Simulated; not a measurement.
## Simulated STM of Cr(110)-(2x1)-Gd surface alloy

What would an STM show on Cr(110)-(2x1)-Gd surface alloy at several biases?

Main program and level: unnamed code; plane-wave DFT, LDA, built-in PAW, in the first sound run; inputs show where later runs differ.

### Step 1. Starting point

The cell holds 8 atoms: 7 Cr and 1 Gd. Cell: a = 4.988 Å, b = 2.494 Å, c = 24.321 Å, α = 90.0°, β = 90.0°, γ = 70.5°. Vacuum lies along c.

### Step 2. Relaxation

The structure is relaxed first, because levels and dipoles at a surface follow the positions of the outer atoms.

input.yaml reads:

```yaml
crystal:
  lattice:
    - [4.9883063258, 0.0, 0.0]
    - [0.8313843876, 2.3515101531, 0.0]
    - [0.0, 0.0, 24.3214025895]
  atoms:
    - { symbol: Cr, position: [0.0, 0.0, 0.3494864233] }
    - { symbol: Cr, position: [0.5, 0.0, 0.3494864233] }
    - { symbol: Cr, position: [0.25, 0.5, 0.4332179236] }
    - { symbol: Cr, position: [0.75, 0.5, 0.4332179236] }
    - { symbol: Cr, position: [0.0, 0.0, 0.516949424] }
    - { symbol: Cr, position: [0.5, 0.0, 0.516949424] }
    - { symbol: Cr, position: [0.25, 0.5, 0.6006809244] }
    - { symbol: Gd, position: [0.75, 0.5, 0.6505135767], spin: 7.0 }
magnetization:
  spin_polarized: true
kpoints:
  mp_grid: { grid: [6, 12, 1] }
hamiltonian:
  xc: lda
scf:
  occupations: { method: fermi_dirac, width: 0.1 }
  convergence: { dr2_threshold: 1.0e-08 }
efield:
  axis: 3
  dipole_correction: true
  ramp_position: 0.97
  ramp_width: 0.06
relax:
  f_tol: 0.015
  max_steps: 90
  constraints: [{ sites: [0, 1, 2, 3] }]
output:
  write_potential: true
  write_density: true
  volumetric_format: npy
```

The run is started by

```sh
$ dft run input.yaml --threads 4 --pin off --max-ram 6144MiB --backend cpu --events-out ev --progress --plain --runs-dir out
```

Numbers of over 12 decimals in the logs are rounded to 6 here.

Output:

```text
Engine: dft, aarch64-unknown-linux-gnu
Pseudopotentials: kind: paw
Pseudopotential: Cr, paw, valence charge 14, recommended cutoff 420 eV (normal), Cr.paw
Pseudopotential: Gd, paw, valence charge 18, recommended cutoff 420 eV (normal), Gd.paw
Functional definition: SPW92
  exchange = slater_x
  correlation = pw_c
Crystal: 8 atoms, lattice volume = 285.291 Å³
Basis set: ecut = 420 eV, 5571 PW (Γ)
Bands: 74, of which v1, the nominal top of the filled ones, is band 58 counted from 1 (57 counted from 0)
Symmetry: 2 space group operations
k-points: 38 of 72
Non-local potential: Cr, projectors of the file, l = 0: 3, l = 1: 2, l = 2: 3, l = 3: 1
Non-local potential: Gd, projectors of the file, l = 0: 3, l = 1: 2, l = 2: 2, l = 3: 3
PAW form: soft (Blöchl's): semilocal exchange-correlation on the pseudo side does not see the compensation charge
PAW frozen core: Cr, regenerated for the run's functional, and the local potential with it (the file was generated under x = pbe(κ = 0.804, μ = 0.219515), c = pbe(β = 0.066725))
PAW frozen core: Gd, regenerated for the run's functional, and the local potential with it (the file was generated under x = pbe(κ = 0.804, μ = 0.219515), c = pbe(β = 0.066725))
PAW one-centre angular grid: Cr, 590 points (default); XC on 64 Gauss nodes
PAW one-centre angular grid: Gd, 590 points (default); XC on 64 Gauss nodes
Initial density: superposition of atomic densities (neutral atoms: chi_scale 0, normalization atom)
Starting moments: Σ|m| = 7 μB on 1 of 8 sites
Initial wavefunctions: pseudopotential atomic-orbital guess
Functional: x = slater, c = lda
SCF iter   1: F=—  HF=-32399.360554 eV  |F-HF|=—  |Δ(HF+E_count)|=         —  Δρ=6.97e-2 (↑6.96e-2 ↓6.97e-2)  dr2=8.62e1  dr2_m=3.38e-2  M=6.845 μB ∫|m|=6.967 μB  β_m=1.00  ethr=3.10e-3  p=0.000 e·Å  D=3.52e-7 V/Å  ΔV_dip=-0.00 eV  dr2_dipole=1.45e1  V_vac-E_F(+/−)=7.40/7.40 eV  ⟨swp⟩=8.7  Hψ=27212  notcnv=0
Mixer restart at iter 1: flushing history
efield: sawtooth ramp at fractional position 0.9700 (set: `efield.ramp_position`, or a place that a band, a saddle search or an elastic batch's reference lends), width 0.0600; the density the first Hamiltonian is built on has a dipole p = 0.000 e·Å; the dipole correction subtracts the counter field D = 3.52e-7 V/Å, which shifts the + side's vacuum level by -0.00 eV against the − side's; the planar-averaged density in the ramp window peaks in size at 1.0e-5 e/Å³
preconditioner: auto → LDOS  [metal: Δε(μ)=0.007 eV  Ē_g=5.792 eV  σ=0.100 eV  W_gap=0.02  n_scr=48 (ndim 8)  ℏωp=16.7 eV  f_vac=0.539  D(μ)=7.80/eV (n_scr^D=42)]
spin=Collinear: LDOS preconditioning applied to the charge; magnetization (m = ρ↑ − ρ↓) channel mixes plain (no charge-response kernel on spin).
SCF iter   2: F=—  HF=-32383.496083 eV  |F-HF|=—  |Δ(HF+E_count)|=    1.59e1  Δρ=2.07e-2 (↑2.07e-2 ↓1.95e-2)  dr2=1.29e1  dr2_m=4.10e-2  M=7.005 μB ∫|m|=7.134 μB  β_m=0.35  ethr=3.10e-3  p=0.054 e·Å  D=3.42e-2 V/Å  ΔV_dip=-0.83 eV  dr2_dipole=2.91e0  V_vac-E_F(+/−)=5.71/6.54 eV  ⟨swp⟩=3.7  Hψ=15099  notcnv=0
density mixer auto → msr1: a metal under ldos (density of states about μ 2.80 of a free-electron gas's, 48 screened modes)
SCF iter   3: F=—  HF=-32381.757454 eV  |F-HF|=—  |Δ(HF+E_count)|=    1.74e0  Δρ=8.09e-3 (↑8.09e-3 ↓7.86e-3)  dr2=9.21e-1  dr2_m=3.35e-2  M=7.120 μB ∫|m|=7.246 μB  β_m=0.48  ethr=3.10e-3  p=0.117 e·Å  D=7.42e-2 V/Å  ΔV_dip=-1.81 eV  dr2_dipole=8.08e-2  V_vac-E_F(+/−)=4.08/5.88 eV  ⟨swp⟩=3.7  Hψ=9801  notcnv=0
SCF iter   4: F=—  HF=-32381.609943 eV  |F-HF|=—  |Δ(HF+E_count)|=   1.48e-1  Δρ=2.77e-3 (↑2.37e-3 ↓2.77e-3)  dr2=6.28e-2  dr2_m=2.96e-3  M=7.143 μB ∫|m|=7.279 μB  β_m=0.63  ethr=7.94e-4  p=0.162 e·Å  D=1.03e-1 V/Å  ΔV_dip=-2.50 eV  dr2_dipole=1.06e-3  V_vac-E_F(+/−)=2.95/5.45 eV  ⟨swp⟩=5.7  Hψ=11566  notcnv=0
SCF iter   5: F=—  HF=-32381.608314 eV  |F-HF|=—  |Δ(HF+E_count)|=         —  Δρ=1.61e-3 (↑1.09e-3 ↓1.61e-3)  dr2=1.52e-2  dr2_m=2.01e-3  M=7.116 μB ∫|m|=7.313 μB  β_m=0.63  ethr=5.41e-5  p=0.161 e·Å  D=1.02e-1 V/Å  ΔV_dip=-2.48 eV  dr2_dipole=1.13e-4  V_vac-E_F(+/−)=2.81/5.29 eV  ⟨swp⟩=3.1  Hψ=11057  notcnv=0
SCF iter   6: F=—  HF=-32381.610004 eV  |F-HF|=—  |Δ(HF+E_count)|=   1.69e-3  Δρ=8.35e-4 (↑8.35e-4 ↓6.74e-4)  dr2=1.40e-3  dr2_m=1.19e-3  M=7.103 μB ∫|m|=7.331 μB  β_m=0.80  ethr=1.31e-5  p=0.152 e·Å  D=9.65e-2 V/Å  ΔV_dip=-2.35 eV  dr2_dipole=1.61e-4  V_vac-E_F(+/−)=2.88/5.23 eV  ⟨swp⟩=2.3  Hψ=8243  notcnv=0
SCF iter   7: F=—  HF=-32381.610570 eV  |F-HF|=—  |Δ(HF+E_count)|=   5.67e-4  Δρ=6.83e-4 (↑4.61e-4 ↓6.83e-4)  dr2=1.34e-3  dr2_m=6.07e-4  M=7.091 μB ∫|m|=7.352 μB  β_m=0.90  ethr=1.21e-6  p=0.147 e·Å  D=9.34e-2 V/Å  ΔV_dip=-2.27 eV  dr2_dipole=5.66e-6  V_vac-E_F(+/−)=2.92/5.19 eV  ⟨swp⟩=2.9  Hψ=12037  notcnv=0
SCF iter   8: F=—  HF=-32381.610660 eV  |F-HF|=—  |Δ(HF+E_count)|=   8.99e-5  Δρ=3.44e-4 (↑3.44e-4 ↓2.76e-4)  dr2=4.71e-4  dr2_m=1.21e-4  M=7.073 μB ∫|m|=7.387 μB  β_m=0.83  ethr=1.16e-6  p=0.142 e·Å  D=9.04e-2 V/Å  ΔV_dip=-2.20 eV  dr2_dipole=4.19e-7  V_vac-E_F(+/−)=2.95/5.15 eV  ⟨swp⟩=2.6  Hψ=11241  notcnv=0
SCF iter   9: F=—  HF=-32381.610586 eV  |F-HF|=—  |Δ(HF+E_count)|=   7.44e-5  Δρ=2.22e-4 (↑2.22e-4 ↓1.50e-4)  dr2=2.63e-4  dr2_m=3.92e-5  M=7.064 μB ∫|m|=7.402 μB  β_m=0.73  ethr=4.06e-7  p=0.141 e·Å  D=8.96e-2 V/Å  ΔV_dip=-2.18 eV  dr2_dipole=2.49e-5  V_vac-E_F(+/−)=2.95/5.13 eV  ⟨swp⟩=3.2  Hψ=12147  notcnv=0
SCF iter  10: F=—  HF=-32381.610517 eV  |F-HF|=—  |Δ(HF+E_count)|=   6.88e-5  Δρ=8.55e-5 (↑8.55e-5 ↓6.60e-5)  dr2=5.55e-5  dr2_m=7.38e-6  M=7.061 μB ∫|m|=7.406 μB  β_m=0.77  ethr=2.27e-7  p=0.142 e·Å  D=9.02e-2 V/Å  ΔV_dip=-2.19 eV  dr2_dipole=1.72e-6  V_vac-E_F(+/−)=2.95/5.14 eV  ⟨swp⟩=2.3  Hψ=9365  notcnv=0
SCF iter  11: F=—  HF=-32381.610512 eV  |F-HF|=—  |Δ(HF+E_count)|=   5.04e-6  Δρ=3.05e-5 (↑3.05e-5 ↓2.80e-5)  dr2=1.27e-5  dr2_m=5.99e-7  M=7.059 μB ∫|m|=7.409 μB  β_m=0.73  ethr=4.78e-8  p=0.143 e·Å  D=9.05e-2 V/Å  ΔV_dip=-2.20 eV  dr2_dipole=5.14e-6  V_vac-E_F(+/−)=2.94/5.15 eV  ⟨swp⟩=2.8  Hψ=9925  notcnv=0
SCF iter  12: F=—  HF=-32381.610511 eV  |F-HF|=—  |Δ(HF+E_count)|=   1.34e-6  Δρ=1.01e-5 (↑1.01e-5 ↓8.10e-6)  dr2=1.11e-6  dr2_m=7.90e-8  M=7.058 μB ∫|m|=7.410 μB  β_m=0.68  ethr=1.10e-8  p=0.143 e·Å  D=9.07e-2 V/Å  ΔV_dip=-2.20 eV  dr2_dipole=4.37e-8  V_vac-E_F(+/−)=2.94/5.15 eV  ⟨swp⟩=2.4  Hψ=9342  notcnv=0
[...]
efield: sawtooth ramp at fractional position 0.9700 (set: `efield.ramp_position`, or a place that a band, a saddle search or an elastic batch's reference lends), width 0.0600; the density the first Hamiltonian is built on has a dipole p = 0.122 e·Å; the dipole correction subtracts the counter field D = 7.75e-2 V/Å, which shifts the + side's vacuum level by -1.89 eV against the − side's; the planar-averaged density in the ramp window peaks in size at 1.3e-5 e/Å³
preconditioner: auto → LDOS  [metal: Δε(μ)=0.007 eV  Ē_g=5.338 eV  σ=0.100 eV  W_gap=0.02  n_scr=48 (ndim 8)  ℏωp=16.7 eV  f_vac=0.590  D(μ)=8.66/eV (n_scr^D=48)]
spin=Collinear: LDOS preconditioning applied to the charge; magnetization (m = ρ↑ − ρ↓) channel mixes plain (no charge-response kernel on spin).
SCF iter   2: F=—  HF=-32382.577584 eV  |F-HF|=—  |Δ(HF+E_count)|=   3.38e-4  Δρ=7.16e-5 (↑7.15e-5 ↓7.16e-5)  dr2=1.16e-4  dr2_m=7.07e-8  M=6.992 μB ∫|m|=7.309 μB  β_m=0.42  ethr=2.29e-7  p=0.122 e·Å  D=7.74e-2 V/Å  ΔV_dip=-1.88 eV  dr2_dipole=4.38e-5  V_vac-E_F(+/−)=3.30/5.18 eV  ⟨swp⟩=1.9  Hψ=7604  notcnv=0
density mixer auto → msr1: a metal under ldos (density of states about μ 2.82 of a free-electron gas's, 48 screened modes)
SCF iter   3: F=—  HF=-32382.577590 eV  |F-HF|=—  |Δ(HF+E_count)|=   5.82e-6  Δρ=3.78e-5 (↑3.78e-5 ↓3.71e-5)  dr2=5.05e-6  dr2_m=2.84e-6  M=6.992 μB ∫|m|=7.309 μB  β_m=0.54  ethr=1.00e-7  p=0.122 e·Å  D=7.74e-2 V/Å  ΔV_dip=-1.88 eV  dr2_dipole=1.40e-6  V_vac-E_F(+/−)=3.30/5.18 eV  ⟨swp⟩=2.1  Hψ=7835  notcnv=0
SCF iter   4: F=—  HF=-32382.577593 eV  |F-HF|=—  |Δ(HF+E_count)|=   2.89e-6  Δρ=1.79e-5 (↑1.79e-5 ↓1.33e-5)  dr2=1.19e-6  dr2_m=3.93e-7  M=6.992 μB ∫|m|=7.309 μB  β_m=0.53  ethr=4.35e-9  p=0.122 e·Å  D=7.73e-2 V/Å  ΔV_dip=-1.88 eV  dr2_dipole=3.19e-7  V_vac-E_F(+/−)=3.30/5.18 eV  ⟨swp⟩=3.1  Hψ=11102  notcnv=0
SCF iter   5: F=—  HF=-32382.577593 eV  |F-HF|=—  |Δ(HF+E_count)|=   2.09e-7  Δρ=4.21e-6 (↑4.21e-6 ↓3.76e-6)  dr2=1.40e-7  dr2_m=3.24e-8  M=6.992 μB ∫|m|=7.309 μB  β_m=0.62  ethr=1.03e-9  p=0.122 e·Å  D=7.73e-2 V/Å  ΔV_dip=-1.88 eV  dr2_dipole=1.63e-9  V_vac-E_F(+/−)=3.30/5.18 eV  ⟨swp⟩=2.2  Hψ=9439  notcnv=0
SCF iter   6: F=—  HF=-32382.577593 eV  |F-HF|=—  |Δ(HF+E_count)|=   5.36e-8  Δρ=2.74e-6 (↑2.74e-6 ↓2.52e-6)  dr2=3.58e-8  dr2_m=1.22e-8  M=6.992 μB ∫|m|=7.309 μB  β_m=0.65  ethr=1.21e-10  p=0.122 e·Å  D=7.73e-2 V/Å  ΔV_dip=-1.88 eV  dr2_dipole=8.84e-10  V_vac-E_F(+/−)=3.30/5.18 eV  ⟨swp⟩=3.0  Hψ=10676  notcnv=0
SCF iter   7: F=—  HF=-32382.577593 eV  |F-HF|=—  |Δ(HF+E_count)|=  7.31e-10  Δρ=9.50e-7 (↑7.25e-7 ↓9.50e-7)  dr2=5.81e-9  dr2_m=1.05e-9  M=6.992 μB ∫|m|=7.309 μB  β_m=0.63  ethr=3.09e-11  p=0.122 e·Å  D=7.73e-2 V/Å  ΔV_dip=-1.88 eV  dr2_dipole=5.16e-10  V_vac-E_F(+/−)=3.30/5.18 eV  ⟨swp⟩=2.7  Hψ=10243  notcnv=0
SCF iter   8: F=—  HF=-32382.577593 eV  |F-HF|=—  |Δ(HF+E_count)|=  8.40e-10  Δρ=9.00e-7 (↑5.14e-7 ↓9.00e-7)  dr2=1.92e-8  dr2_m=1.88e-10  M=6.992 μB ∫|m|=7.309 μB  β_m=0.73  ethr=5.01e-12  p=0.122 e·Å  D=7.73e-2 V/Å  ΔV_dip=-1.88 eV  dr2_dipole=4.05e-9  V_vac-E_F(+/−)=3.30/5.18 eV  ⟨swp⟩=2.8  Hψ=10618  notcnv=0
SCF iter   9: F=-32382.577593 eV  HF=-32382.577593 eV  |F-HF|=9.71e-10  |Δ(HF+E_count)|=  1.82e-11  Δρ=2.32e-7 (↑2.32e-7 ↓2.16e-7)  dr2=7.37e-10  dr2_m=1.79e-11  M=6.992 μB ∫|m|=7.309 μB  ethr=5.01e-12  p=0.122 e·Å  D=7.73e-2 V/Å  ΔV_dip=-1.88 eV  dr2_dipole=5.31e-12  V_vac-E_F(+/−)=3.30/5.18 eV  ⟨swp⟩=7.6  Hψ=37771  notcnv=0
SCF 8 converged in 9 iterations: F = -32382.577593 eV  dr2 = 7.37e-10
relax step   8: F+E_penalty+E_count = -32382.57759327 eV  Δ(F+E_penalty+E_count) = -5.163e-5 eV  max|allowed force component| = 2.269e-3 eV/Å  Δτ_max = 0.0037 Å  (9 SCF iters, accepted)
NSCF: frozen V_eff on 38 k-points
the band table was solved once a step of the walk had ended and its energy, with any forces and stress, was formed, with the checks that follow a solve (24686 applications of the Hamiltonian). They found nothing against the state; the energy, forces and stress were not computed again (output.eigenvalues in the input reference)
WARN: The output density's exchange-correlation potential varies sharply where the density is thin. Do not read a vacuum level from v_tot or v_xc, or from such a field of the output density. On a cell that repeats whose density bears no net charge and no dipole along the vacuum's axis use v_es (v_loc + v_h of the components); under efield.dipole_correction with no amplitude use v_es + v_field, which holds any externa [...]
SCF converged after 9 iterations
Magnetization: 6.9921 μB (61.4960 up, 54.5040 down)
Absolute magnetization: 7.3168 μB (∫|ρ↑−ρ↓|, with the PAW one-centre terms)
Spin contamination: 0.5029 ħ² per cell (⟨S²⟩ above its minimum at these occupations)
Per-site moments (μB) at R_I (Å): [(-0.011343, 1.028838), (-0.011343, 1.028838), (0.00206792, 0.978771), (-0.00396313, 0.984456), (0.00344053, 0.934344), (0.00344053, 0.934344), (-0.100391, 0.934344), (6.814268, 1.028838)]
Free energy (F): -32382.577593 eV
Harris-Foulkes:  -32382.577593 eV  (|F-HF|=9.71e-10)
Internal energy: -32382.286375 eV  (E = F + TS)
E sigma→0 (E₀):  -32382.431984 eV
Entropy (-TS):   -0.291218 eV (-36.402 meV/atom)
Fermi energy:    4.211689 eV
Dipole field:    D = 0.077294 V/Å  (p = 0.121864 e·Å, saw-weighted, corrected)
Work function:   Φ+ = 3.2970 eV   Φ− = 5.1769 eV
Levels:          The Fermi level and band energies are counted from a zero that moves with the ramp; work functions are not
--- Per-component energies (eV) ---
  E_band       = -2626.103244
  E_kinetic    = 2820.209914
  E_local      = -197197.662866  (includes V_loc(G=0)·N_el)
  E_nonlocal   = 887.996993
  E_hartree    = 97079.726724
  E_xc         = -1204.507068
  E_vxc        = -1500.931609  (∫ρ·V_xc dr)
  E_paw        = -14237.914232  (= ΣΔE_a)
  E_vpaw       = -1799.916212  (= ΣTr[D̂ρ^β])
  E_aug_tail   = 0.002394  (compensation charges beyond the density's cutoff)
  E_efield     = 0.004710  (sawtooth field / dipole correction)
  E_vefield    = 4.741072  (∫n·V_field dr)
  E_ewald      = 79466.022150
  E_core_change = 3.834906  (= ΣΔE_core)
  E_smearing   = -0.291218  (= −TS)
  E_closure    = 0.000000  (closes the sum)
  Σ components = -32382.577593   (vs F -32382.577593, Δ=0.00e0)
--- Forces (eV/Å), atoms counted from 1 ---
  atom   1  Cr    -0.01489350     0.11120372     1.19581743
  atom   2  Cr     0.01489350    -0.11120372     1.19581743
  atom   3  Cr     0.00000000     0.00000000    -1.00236359
  atom   4  Cr     0.00000000     0.00000000    -1.39062298
  atom   5  Cr    -0.00108079     0.00226904     0.00047671
  atom   6  Cr     0.00108079    -0.00226904     0.00047671
  atom   7  Cr     0.00000000     0.00000000     0.00011569
  atom   8  Gd     0.00000000     0.00000000    -0.00000882
  max |Σ_I F_I| component: 2.91e-4 eV/Å
--- Band table (eV; the first three rows and the last of 76) ---
  k-point 0 ↑: bands = [... 54 lower, 3.1400, 3.2431, 3.3481, 3.4514, 3.6064, 3.8113, 4.0585, 4.2091, ... 12 higher]
  k-point 1 ↑: bands = [... 54 lower, 3.0649, 3.2405, 3.3408, 3.3998, 3.6488, 3.7952, 4.1248, 4.2348, ... 12 higher]
  k-point 2 ↑: bands = [... 54 lower, 2.9328, 3.0025, 3.0717, 3.3224, 3.5473, 3.6739, 3.7813, 3.9701, ... 12 higher]
  k-point 37 ↓: bands = [... 54 lower, 4.1781, 4.3787, 4.5512, 4.5652, 4.6926, 4.9849, 5.1900, 5.2105, ... 12 higher]
--- Relaxed structure (8 steps of the walk, 8 accepted, 0 SCFs on fresh bases) ---
  F+E_penalty+E_count = -32382.57759327 eV   max|allowed force component| = 2.269e-3 eV/Å
  atoms:
    - { symbol: Cr, position: [0.0, 0.0, 0.349486] }
    - { symbol: Cr, position: [0.5, 0.0, 0.349486] }
    - { symbol: Cr, position: [0.25, 0.5, 0.433218] }
    - { symbol: Cr, position: [0.750000, 0.5, 0.433218] }
    - { symbol: Cr, position: [-0.00373092, -0.015371, 0.511089] }
    - { symbol: Cr, position: [0.503731, 0.015371, 0.511089] }
    - { symbol: Cr, position: [0.25, 0.5, 0.583335] }
    - { symbol: Gd, position: [0.750000, 0.5, 0.616119] }
```

Wall time 8.1 min (4 threads of Arm Neoverse V2, shared host); peak memory 1.5 GiB; 32 min of CPU time.

Step by step:

| step | energy less that of the first step (eV) | largest force component (eV/Å) |
| --- | --- | --- |
| 1 | 0.0000 | 1.3208 |
| 2 | -0.3516 | 1.1726 |
| 3 | -0.6461 | 0.9236 |
| 4 | -0.8549 | 0.5755 |
| 5 | -0.9591 | 0.1280 |
| 6 | -0.9657 | 0.0874 |
| 7 | -0.9670 | 0.0228 |
| 8 | -0.9671 | 0.0023 |

Forces are held to the 2 operations that the run works with; a distortion that breaks them can't arise in this run.

The atoms that moved most (Å):

| atom | dx | dy | dz | length |
| --- | --- | --- | --- | --- |
| Gd8 | 0.000 | 0.000 | -0.837 | 0.837 |
| Cr7 | 0.000 | 0.000 | -0.422 | 0.422 |
| Cr6 | 0.031 | 0.036 | -0.143 | 0.150 |
| Cr5 | -0.031 | -0.036 | -0.143 | 0.150 |

This step gave:

* energy at zero smearing: -32382.4320 eV
* total moment: 6.992 μB
* site moments: -0.01134, -0.01134, 0.002068, -0.003963, 0.003441, 0.003441, -0.1004, 6.814 μB
* work function, upper face: 3.297 eV
* work function, lower face: 5.177 eV
* dipole along the normal: 0.1219 e·Å
* step between the vacuum levels: -1.880 eV

Site moment by atom:

| atom | site moment (μB) |
| --- | --- |
| Cr1 | -0.01 |
| Cr2 | -0.01 |
| Cr3 | 0.00 |
| Cr4 | 0.00 |
| Cr5 | 0.00 |
| Cr6 | 0.00 |
| Cr7 | -0.10 |
| Gd8 | 6.81 |

The relaxation took 8 steps and lowered the energy by 0.97 eV; the largest force on the free atoms ends at 0.0023 eV/Å.

The work function of the upper face is 3.30 eV.

(Part 1 of 3 ends here.)

[Logs are printed without paths, hosts, clocks, repeated set-up lines and the standing remarks that a program may print on its own settings, such as how far it seeks lower states.]

[Hosts, paths, dates, database ids (printed as entryN), source tags and the programs' standing remarks are cut or masked in the printed files.]
